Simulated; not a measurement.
# SnO (model cell, started as layered BN type), mode at Γ of 287.6i cm⁻¹, pattern of space group no. 164: energy from the parent against largest atomic shift, fitted and tested on a withheld row

System: SnO (model cell, started as layered BN type), mode at Γ of 287.6i cm⁻¹, pattern of space group no. 164, 2 Sn and 2 O in the cell. Cell as run: a = 4.173, b = 4.173, c = 5.235 Å, angles 90.0, 90.0, 120.0°, 4 atoms. From the study “What SnO (model cell, started as layered BN type) distorts into”.

Method: DFT PBE, scalar-relativistic, plane waves, PAW. Settings shared by all rows: cutoff 420 eV. Each path keeps the symmetry of its pattern, so a lower phase may lie along a pattern not tried. The q mesh stands for a supercell only 8.3 Å across, so branches between the solved wavevectors are rough. Spin-orbit coupling is left out, which can matter for the heavy elements here. The starting cell was built on a prototype and not taken from a measurement, so the phase need not exist.

Computed values, one withheld:

```tsv
largest atomic shift (Å)	energy from the parent (meV/atom)
0	0.0
0.04	-2.1
0.08	-8.3
0.14	-24.8
0.22	-58.1
0.32	?
0.45	-162.0
0.6	-123.0
```

**Question.** What energy from the parent should the row at largest atomic shift = 0.32 Å hold? Fit a suitable law to the other rows.

**Law.** Measured from the parent, where it is zero, the energy is expanded in even powers of the amplitude, as for a mode whose two signs are alike. In symbols, E = c2 u² + c4 u⁴ + c6 u⁶, with energy from the parent in meV/atom.

**Fit.** Least squares on 6 rows gives c2 = -1315.09, c4 = 2337.35 and c6 = 1018.33.

```tsv
largest atomic shift (Å)	computed	fit	computed − fit
0.04	-2.1	-2.10	0.00
0.08	-8.3	-8.32	0.02
0.14	-24.8	-24.87	0.07
0.22	-58.1	-58.06	-0.04
0.45	-162.0	-162.00	0.00
0.6	-123.0	-123.00	0.00
```

The quadratic term is negative, so the parent is unstable along this mode; the fit's minimum lies at u = 0.493 Å, 167 meV/atom down.

**Prediction.** At largest atomic shift = 0.32 Å the law predicts -109.06 meV/atom. The computed value is -109.0 meV/atom, within one unit of its last digit of the prediction. The row lies between fitted rows, so this is an interpolation. The miss is of the size of the rounding of the printed values.

Wall times in the study that this comes from, which may hold more runs than are used here (PBE, SnO, 4 atoms, cutoff 420 eV), all on 4 threads of Arm Neoverse V2, shared host:

| run | k-mesh | q-mesh | runs | wall time |
| --- | --- | --- | --- | --- |
| SCF | 6×6×4 | – | 1 | 0.63 s |
| cell relaxation | 9×9×6 | – | 1 | 10 s |
| SCF | 9×9×6 | – | 1 | 35 s |
| cell relaxation | 10×10×6 | – | 1 | 7.2 s |
| DFPT phonons | 10×10×6 | 2×2×2 | 1 | 2 min |
| SCF | 10×10×6 | – | 8 | 1.7 to 2.3 s each |

[Logs are printed without paths, hosts, clocks, repeated set-up lines and the standing remarks that a program may print on its own settings, such as how far it seeks lower states.]

[Hosts, paths, dates, database ids (printed as entryN), source tags and the programs' standing remarks are cut or masked in the printed files.]
